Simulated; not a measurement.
**Tl2S (model cell, started as cuprite): phonon inputs changed**

Which inputs matter for the phonons of Tl2S (model cell, started as cuprite), and which break the run?

Program: an electronic-structure code. Level of theory: DFT PBEsol, scalar-relativistic, plane waves, PAW. Results are calculated unless marked as measured.

The structure was built from a prototype and need not be the compound's stable phase.

## Step 1: The starting structure

Symmetry: Pn-3m, No. 224, cubic system. The conventional cell has a = 6.637 Å, b = 6.637 Å, c = 6.637 Å, α = 90.00°, β = 90.00°, γ = 90.00°. Nearest to S lie 4 Tl at 2.87 Å. Nearest to Tl lie 2 S at 2.87 Å. Farther neighbours and most contacts between anions are not listed.

As a file:

```cif
data_structure
_symmetry_space_group_name_H-M 'P 1'
_symmetry_Int_Tables_number 1
_cell_length_a 6.6368
_cell_length_b 6.6368
_cell_length_c 6.6368
_cell_angle_alpha 90.000
_cell_angle_beta 90.000
_cell_angle_gamma 90.000
_cell_volume 292.34
loop_
_atom_site_label
_atom_site_type_symbol
_atom_site_fract_x
_atom_site_fract_y
_atom_site_fract_z
_atom_site_occupancy
S1 S 0.00000 0.00000 0.00000 1
S2 S 0.50000 0.50000 0.50000 1
Tl3 Tl 0.25000 0.25000 0.25000 1
Tl4 Tl 0.75000 0.75000 0.25000 1
Tl5 Tl 0.75000 0.25000 0.75000 1
Tl6 Tl 0.25000 0.75000 0.75000 1
```

## Step 2: Modes at Γ

The cell comes from relaxations at this level that are not shown. The zone centre comes first: it holds the modes that light can see, as far as symmetry allows. No field response is asked, since the mesh shows no gap.

File input.yaml:

```yaml
crystal:
  lattice:
    - [6.6368285313, 0.0, 0.0]
    - [0.0, 6.6368285313, 0.0]
    - [0.0, 0.0, 6.6368285313]
  atoms:
    - { symbol: S, position: [0.0, 0.0, 0.0] }
    - { symbol: S, position: [0.5, 0.5, 0.5] }
    - { symbol: Tl, position: [0.25, 0.25, 0.25] }
    - { symbol: Tl, position: [0.75, 0.75, 0.25] }
    - { symbol: Tl, position: [0.75, 0.25, 0.75] }
    - { symbol: Tl, position: [0.25, 0.75, 0.75] }
kpoints:
  mp_grid: { grid: [6, 6, 6] }
hamiltonian:
  xc: pbesol
scf:
  occupations: { method: methfessel_paxton, width: 0.2 }
output:
  eigenvalues: true
phonons:
  method: dfpt
```

Launch:

```bash
$ dft run input.yaml --threads 8 --pin off --max-ram 14336MiB --backend cpu --events-out ev --progress --plain --runs-dir out
```

Numbers of over 12 decimals in the logs are rounded to 6 here.

Output:

```text
Engine: dft, aarch64-unknown-linux-gnu
Pseudopotentials: kind: paw
Pseudopotential: S, paw, valence charge 6, recommended cutoff 420 eV (normal), S.paw
Pseudopotential: Tl, paw, valence charge 13, recommended cutoff 420 eV (normal), Tl.paw
Functional definition: PBEsol
  exchange = pbesol_x
  correlation = pbesol_c
Crystal: 6 atoms, lattice volume = 292.336 Å³
Basis set: ecut = 420 eV, 5695 PW (Γ), exchange–correlation on 96×96×96 points (8 copies of the dense FFT grid, shifted against one another)
Bands: 39, of which v1, the nominal top of the filled ones, is band 32 counted from 1 (31 counted from 0)
Symmetry: 48 space group operations
k-points: 68 of 216 (irreducible under 2 space group operations, time reversal used)
Non-local potential: S, projectors of the file, l = 0: 2, l = 1: 2, l = 2: 2
Non-local potential: Tl, projectors of the file, l = 0: 2, l = 1: 2, l = 2: 2, l = 3: 1
PAW form: soft (Blöchl's): semilocal exchange-correlation on the pseudo side does not see the compensation charge
PAW frozen core: S, regenerated for the run's functional, and the local potential with it (the file was generated under x = pbe(κ = 0.804, μ = 0.219515), c = pbe(β = 0.066725))
PAW frozen core: Tl, regenerated for the run's functional, and the local potential with it (the file was generated under x = pbe(κ = 0.804, μ = 0.219515), c = pbe(β = 0.066725))
PAW one-centre angular grid: S, 110 points (default); XC on 64 Gauss nodes
PAW one-centre angular grid: Tl, 590 points (default); XC on 64 Gauss nodes
Initial density: superposition of atomic densities (neutral atoms: chi_scale 0, normalization atom), corrected by the library's trained network
Initial wavefunctions: pseudopotential atomic-orbital guess
Functional: x = pbesol(κ = 0.804, μ = 0.123457), c = pbesol(β = 0.046)
SCF iter   1: F=—  HF=-46950.588861 eV  |F-HF|=—  |Δ(HF+E_count)|=         —  Δρ=2.81e-3  dr2=4.33e-2  ethr=1.77e-3  ⟨swp⟩=6.3  Hψ=9936  notcnv=0
preconditioner: auto → LDOS  [metal: Δε(μ)=0.003 eV  Ē_g=10.626 eV  σ=0.200 eV  W_gap=0.01  n_scr=56 (ndim 8)  ℏωp=17.4 eV  f_vac=0.166  D(μ)=2.13/eV (n_scr^D=6)  β→1.0]
SCF iter   2: F=—  HF=-46950.612891 eV  |F-HF|=—  |Δ(HF+E_count)|=   2.40e-2  S|Δr|=    0.00e0  Δρ=9.04e-4  dr2=4.50e-3  ethr=6.76e-5  ⟨swp⟩=2.3  Hψ=4681  notcnv=0
SCF iter   3: F=—  HF=-46950.613227 eV  |F-HF|=—  |Δ(HF+E_count)|=   3.36e-4  S|Δr|=    0.00e0  Δρ=3.23e-4  dr2=7.57e-4  ethr=7.03e-6  ⟨swp⟩=2.3  Hψ=4715  notcnv=0
SCF iter   4: F=—  HF=-46950.613275 eV  |F-HF|=—  |Δ(HF+E_count)|=   4.83e-5  S|Δr|=    0.00e0  Δρ=1.40e-4  dr2=1.08e-4  ethr=1.18e-6  ⟨swp⟩=2.0  Hψ=2993  notcnv=0
SCF iter   5: F=—  HF=-46950.613278 eV  |F-HF|=—  |Δ(HF+E_count)|=   2.42e-6  S|Δr|=    0.00e0  Δρ=2.99e-5  dr2=7.38e-6  ethr=1.69e-7  ⟨swp⟩=2.0  Hψ=3119  notcnv=0
SCF iter   6: F=—  HF=-46950.613284 eV  |F-HF|=—  |Δ(HF+E_count)|=   6.05e-6  S|Δr|=    0.00e0  Δρ=5.97e-6  dr2=1.89e-7  ethr=1.15e-8  ⟨swp⟩=2.0  Hψ=3244  notcnv=0
SCF iter   7: F=—  HF=-46950.613227 eV  |F-HF|=—  |Δ(HF+E_count)|=   5.65e-5  S|Δr|=    0.00e0  Δρ=7.28e-7  dr2=3.21e-9  ethr=2.95e-10  ⟨swp⟩=3.0  Hψ=4834  notcnv=0
SCF iter   8: F=—  HF=-46950.613227 eV  |F-HF|=—  |Δ(HF+E_count)|=   2.80e-9  S|Δr|=    0.00e0  Δρ=2.11e-7  dr2=1.47e-10  ethr=5.01e-12  ⟨swp⟩=2.0  Hψ=4752  notcnv=0
SCF iter   9: F=-46950.613227 eV  HF=-46950.613227 eV  |F-HF|=0.00e0  |Δ(HF+E_count)|=  7.28e-11  S|Δr|=    0.00e0  Δρ=2.56e-8  dr2=1.42e-12  ethr=1.00e-12  ⟨swp⟩=11.1  Hψ=13457  notcnv=0
SCF 1 converged in 9 iterations: F = -46950.613227 eV  dr2 = 1.42e-12
  greatest PAW one-centre occupation: 0.966 electrons in one spin orbital (limit 2), on the Tl atom at site 2 (counted from 0), in its partial waves of l = 2
DFPT response loops at Γ: preconditioner auto → none (partly filled bands, converged f_vac=0.221); β = 0.50; Broyden in place of MSR1
SCF converged after 9 iterations
Stability not checked: this state was not tested for a lower state beside it, because cold or Methfessel-Paxton smearing, or corrected tetrahedra, fill the levels in a way that the test cannot read (fill_not_monotonic; see scf.lower_state_search)
Free energy (F): -46950.613227 eV
Harris-Foulkes:  -46950.613227 eV  (|F-HF|=0.00e0)
Internal energy: -46950.640687 eV  (E = F + TS)
E sigma→0 (E₀):  -46950.620092 eV
Entropy (-TS):   0.027460 eV (4.577 meV/atom)
Fermi energy:    3.013351 eV
Step filling:    the computed levels leave a gap of 0.0000 eV = 0.0 smearing widths at the electron count; against every level under it full and every level over it empty, smearing changes F+E_penalty+E_count by +10.211 meV and its σ→0 estimate by +3.346 meV
--- Per-component energies (eV) ---
  E_band       = -360.973591
  E_kinetic    = 1536.953783
  E_local      = -5739.376165  (includes V_loc(G=0)·N_el)
  E_nonlocal   = 1337.057031
  E_hartree    = 2167.692925
  E_xc         = -1103.921849
  E_vxc        = -737.452712  (∫ρ·V_xc dr)
  E_paw        = -41231.360589  (= ΣΔE_a)
  E_vpaw       = -1093.541555  (= ΣTr[D̂ρ^β])
  E_aug_tail   = 0.000135  (compensation charges beyond the density's cutoff)
  E_ewald      = -3917.962918
  E_core_change = 0.276959  (= ΣΔE_core)
  E_smearing   = 0.027460  (= −TS)
  E_closure    = 0.000000  (closes the sum)
  Σ components = -46950.613227   (vs F -46950.613227, Δ=0.00e0)
--- Band table (eV; the first three rows and the last of 68) ---
  k-point 0: bands = [... 28 lower, 0.6679, 2.9893, 2.9893, 3.0154, 3.0154, 3.0154, 5.3800, 5.3800, ... 3 higher]
  k-point 1: bands = [... 28 lower, 0.8512, 2.8161, 2.9465, 2.9465, 3.0879, 3.2175, 5.0637, 5.4111, ... 3 higher]
  k-point 2: bands = [... 28 lower, 1.3077, 2.4212, 2.8283, 2.8283, 3.3787, 3.6938, 4.4435, 5.2376, ... 3 higher]
  k-point 67: bands = [... 28 lower, 0.3466, 3.0208, 3.0208, 3.0208, 3.7460, 3.7460, 3.7460, 5.6985, ... 3 higher]
--- Phonons (Γ-DFPT): 2 representative perturbations + reference, on 68 of 216 k-points (Σ response iterations 6) ---
  k mesh reduced under 2 symmetry operations, with k and −k counted as one. Each operation leaves every solved perturbation unchanged. A smaller set is not used because it would not reduce the number of displacements times k-points to solve
  ASR residual: 7.120e-5 → 0.000e0 eV/Å²; symmetrization residual: 7.527e-6 eV/Å²
  ASR residual per site (eV/Å²): 1.55e-5 1.55e-5 7.12e-5 7.12e-5 7.12e-5 7.12e-5
  Γ frequencies (cm⁻¹): -147.16 -147.16 -147.16 -44.43 -44.43 -44.43 -28.69 -28.69 0.00 0.00 0.00 14.36 14.36 14.36 82.34 82.34 82.34 82.66
  non-analytic LO–TO correction: not included (Born effective charges unavailable; polar crystals: no LO–TO splitting at Γ)
```

The job ended after 57 s (8 threads of Arm Neoverse N1, shared host; peak memory 2.8 GiB; 7.2 min of CPU time).

In the SCF lines HF is the Harris–Foulkes energy and dr2 the Hartree energy of the density residual, in eV; the loop may stop once dr2 is under the threshold and the program's other checks hold. Hψ counts applications of the Hamiltonian.

This step gave:

```
volume per atom                                         : 48.72 Å³
gap on the k-mesh                                       : 0 eV
sum-rule residual before enforcement                    : 7.12e-5 eV/Å²
point group                                             : m-3m
highest optical mode at the zone centre (no LO-TO term) : 82.66 cm⁻¹
lowest optical zone-centre mode                         : -147.2 cm⁻¹
```

Patterns of degenerate modes are one choice out of their space. The modes at Γ (shares of kinetic energy by element, %) (negative means imaginary):

```
mode  frequency (cm⁻¹)  symmetry  S %  Tl %
   1            -147.2       T1u   93     7
   2            -147.2       T1u   93     7
   3            -147.2       T1u   93     7
   4             -44.4       T2u    0   100
   5             -44.4       T2u    0   100
   6             -44.4       T2u    0   100
   7             -28.7        Eu    0   100
   8             -28.7        Eu    0   100
   9               0.0  acoustic    7    93
  10               0.0  acoustic    7    93
  11               0.0  acoustic    7    93
  12              14.4       T1u    0   100
  13              14.4       T1u    0   100
  14              14.4       T1u    0   100
  15              82.3       T2g  100     0
  16              82.3       T2g  100     0
  17              82.3       T2g  100     0
  18              82.7       A2u    0   100
```

Displacements in mode 3 (-147.2 cm⁻¹), the largest set to 1:
```
S1   0.00  1.00  0.57
S2   0.00  1.00  0.57
Tl3  0.01 -0.08 -0.04
Tl4  0.00 -0.08 -0.05
Tl5  0.00 -0.08 -0.05
Tl6 -0.01 -0.08 -0.04
```

Displacements in mode 18 (82.7 cm⁻¹), the largest set to 1:
```
S1   0.00  0.00  0.00
S2   0.00  0.00  0.00
Tl3 -1.00 -1.00 -1.00
Tl4  1.00  1.00 -1.00
Tl5  1.00 -1.00  1.00
Tl6 -1.00  1.00  1.00
```

Before it was imposed, the acoustic sum rule was missed by 7.1e-5 eV/Å². Small misses are needed for a sound result but don't prove that mesh and cutoff are converged. The lowest optical mode is imaginary, 147.2i cm⁻¹, so the energy falls along it.

## Step 3: Response at finite wavevector

Stability and thermal properties need the whole zone. Linear response on a 2×2×2 q mesh gives force constants as far as a supercell of that size would.

input.yaml: that of step 2 with these lines changed.

```diff
@@ -22 +22,8 @@
   method: dfpt
+  qmesh: [2, 2, 2]
+  temperatures: { t_max: 1000, t_step: 50 }
+  qpath:
+    path:
+      - [[0.0, 0.0, 0.0], [0.0, 0.5, 0.0], [0.5, 0.5, 0.0], [0.0, 0.0, 0.0], [0.5, 0.5, 0.5], [0.0, 0.5, 0.0]]
+      - [[0.5, 0.5, 0.5], [0.5, 0.5, 0.0]]
+    npoints: 10
```

Output:

```text
Warning: phonons: the dynamical matrix that this run interpolates holds no multipole term above the dipole-dipole one, and a site of this crystal is no centre of inversion, so its interpolated transverse optical and acoustic branches and sound speeds can stay off near Gamma, and the density of states and the thermodynamics with them. What a run solves at a wave vector of phonons.qpoints, Gamma apart, where the deck admits one, is free of this, and under fd what a larger phonons.supercell samples
[...]
Crystal: 6 atoms, lattice volume = 292.336 Å³
Basis set: ecut = 420 eV, 5695 PW (Γ), exchange–correlation on 96×96×96 points (8 copies of the dense FFT grid, shifted against one another)
Bands: 39, of which v1, the nominal top of the filled ones, is band 32 counted from 1 (31 counted from 0)
Symmetry: 48 space group operations
k-points: 20 of 216
[...]
SCF iter   1: F=—  HF=-46950.588735 eV  |F-HF|=—  |Δ(HF+E_count)|=         —  Δρ=2.81e-3  dr2=4.33e-2  ethr=1.77e-3  ⟨swp⟩=6.2  Hψ=2939  notcnv=0
[...]
SCF iter   9: F=-46950.613227 eV  HF=-46950.613227 eV  |F-HF|=2.91e-11  |Δ(HF+E_count)|=  6.55e-11  S|Δr|=    0.00e0  Δρ=2.51e-8  dr2=1.43e-12  ethr=1.00e-12  ⟨swp⟩=10.8  Hψ=3943  notcnv=0
SCF 1 converged in 9 iterations: F = -46950.613227 eV  dr2 = 1.43e-12
[...]
iter 1 solved again at ethr=2.74e-8 eV; its pass at ethr=3.10e-3 eV (dr2=1.75e-5 eV) is discarded
SCF iter   1: F=—  HF=-46950.613276 eV  |F-HF|=—  |Δ(HF+E_count)|=         —  Δρ=2.58e-7  dr2=1.56e-10  ethr=2.74e-8  ⟨swp⟩=3.7  Hψ=5425  notcnv=0
eigensolver tolerance schedule: the retry pair's looser diagonalisation over-reported the residual by 112447.07 of it (diagonalisation noise at 142.36 of the residual, at the tolerance the schedule requests for it); recorded, not acted on — ethr = c·dr2/N_el stays at c = 1.0e-1
[...]
SCF iter   2: F=—  HF=-46950.613227 eV  |F-HF|=—  |Δ(HF+E_count)|=   4.90e-5  S|Δr|=    0.00e0  Δρ=2.87e-7  dr2=1.97e-10  ethr=1.00e-12  ⟨swp⟩=3.1  Hψ=2075  notcnv=0
[...]
SCF iter   5: F=-46950.613227 eV  HF=-46950.613227 eV  |F-HF|=0.00e0  |Δ(HF+E_count)|=    0.00e0  S|Δr|=    0.00e0  Δρ=2.71e-8  dr2=2.04e-12  ethr=1.00e-12  ⟨swp⟩=1.6  Hψ=1726  notcnv=0
SCF 2 converged in 5 iterations: F = -46950.613227 eV  dr2 = 2.04e-12
phonons: the bands overlap, so this run is a metal and interpolates without the dipole-dipole term. If the crystal is really an insulator or semiconductor, its LO-TO splitting is missing
NSCF: frozen V_eff on 20 k-points
[...]
DFPT response loops at q = (0, 0, 0) (fractional): preconditioner auto → none (partly filled bands, converged f_vac=0.221); β = 0.50; Broyden in place of MSR1
[...]
SCF converged after 9 iterations
[...]
Free energy (F): -46950.613227 eV
[...]
Internal energy: -46950.640687 eV  (E = F + TS)
E sigma→0 (E₀):  -46950.620092 eV
Entropy (-TS):   0.027460 eV (4.577 meV/atom)
Fermi energy:    3.013351 eV
[...]
--- Band table (eV; the first three rows and the last of 20) ---
  k-point 0: bands = [... 28 lower, 0.6679, 2.9893, 2.9893, 3.0154, 3.0154, 3.0154, 5.3800, 5.3800, ... 3 higher]
  k-point 1: bands = [... 28 lower, 0.8512, 2.8161, 2.9465, 2.9465, 3.0879, 3.2175, 5.0637, 5.4111, ... 3 higher]
  k-point 2: bands = [... 28 lower, 1.3077, 2.4212, 2.8283, 2.8283, 3.3787, 3.6938, 4.4435, 5.2376, ... 3 higher]
  k-point 19: bands = [... 28 lower, 0.3466, 3.0208, 3.0208, 3.0208, 3.7460, 3.7460, 3.7460, 5.6985, ... 3 higher]
--- Phonons (Γ-DFPT): 2 representative perturbations + reference (Σ response iterations 6) ---
  ASR residual: 2.306e-5 → 0.000e0 eV/Å²; symmetrization residual: 3.442e-6 eV/Å²
  ASR residual per site (eV/Å²): 2.31e-5 2.31e-5 2.05e-5 2.05e-5 2.05e-5 2.05e-5
[...]
--- Phonons (arbitrary-q DFPT): 4 irreducible q on the 2×2×2 mesh ---
  q = [0.0000, 0.0000, 0.0000] (star 1, of the zone-centre solve; hermiticity 4.35e-6, symmetrization 1.53e-12): -147.16 -147.16 -147.16 -44.43 -44.43 -44.43 -28.69 -28.69 -0.00 -0.00 0.00 14.36 14.36 14.36 82.34 82.34 82.34 82.66
  q = [0.0000, 0.0000, -0.5000] (star 3, 4 solved perturbations in 284 linear systems a pass and spin channel, the states on 112 of 216 k-point pairs; hermiticity 1.44e-5, symmetrization 1.76e-11): -75.32 -75.32 -43.52 -43.52 -35.75 -35.75 -25.46 -25.46 -24.98 -24.98 16.51 16.51 56.36 56.36 97.21 97.21 127.04 127.04
[...]
sum rule: each row above includes the acoustic sum rule's correction from the zone centre's row sums; it moved no ω² by more than (0.44 cm⁻¹)²
  mesh force constants: q→R imaginary residual 3.11e-17; ASR residual 2.306e-5 → 0.000e0 eV/Å²; symmetrization residual 8.882e-16 eV/Å²
  interpolated dispersion: 62 rows × 18 modes
  density of states and harmonic sums: on the 10×10×10 q-mesh, interpolated from the force constants of a 2×2×2 supercell (no non-analytic term)
  largest difference from the sums on the solved wave vectors: F 9.09e-2 eV, S 1.07e-4 and C_V 2.05e-5 eV/K
  zero-point energy: 0.033140 eV/cell   skipped modes (ω ≤ 0): 567, of them read as no rigid motion or as one in doubt: 564 (1.006e1 modes/cell left out, lowest -147.16 cm⁻¹)   left out of the sums: 5.59e-1 of the cell's modes: C_V's classical limit lies that fraction below 3 k_B per atom; for a crystal, a wire or a layer, F and S can be off by more, and a phonons.interpolated_qmesh denser along its periods is the remedy for the sampling
```

Run time: 4.4 min. Hardware: 8 threads; peak memory 3.3 GiB.

Numbers from this step:

| Property | Result |
| --- | --- |
| sum-rule residual before enforcement | 2.31e-5 eV/Å² |
| lowest frequency on the path | -147.2 cm⁻¹ |
| highest frequency on the path or at a solved wavevector | 134.1 cm⁻¹ |
| lowest mode on the q mesh (acoustic modes at Γ apart) | -147.2 cm⁻¹ |

Frequencies (cm⁻¹) solved at each irreducible wavevector; negative means imaginary. Frequencies by wavevector, by row:

```
q in reciprocal lattice units  star  mode 1  mode 2  mode 3  mode 4  mode 16  mode 17  mode 18
                        0 0 0     1  -147.2  -147.2  -147.2   -44.4     82.3     82.3     82.7
                     0 0 -0.5     3   -75.3   -75.3   -43.5   -43.5     97.2      127      127
                  0 -0.5 -0.5     3   -86.4   -86.4   -42.4   -42.4     76.3    133.1    133.1
               -0.5 -0.5 -0.5     1  -129.5  -129.5  -129.5   -40.9    117.2    117.2    117.2
```

Symmetry leaves 4 wavevectors to solve. The lowest mode among them, the acoustic zeros apart, lies at Γ and is imaginary, 147.2i cm⁻¹, so the energy falls along it.

[end of part 1 of 2]

[Logs are printed without paths, hosts, clocks, repeated set-up lines and the standing remarks that a program may print on its own settings, such as how far it seeks lower states.]

[Hosts, paths, dates, database ids (printed as entryN), source tags and the programs' standing remarks are cut or masked in the printed files.]
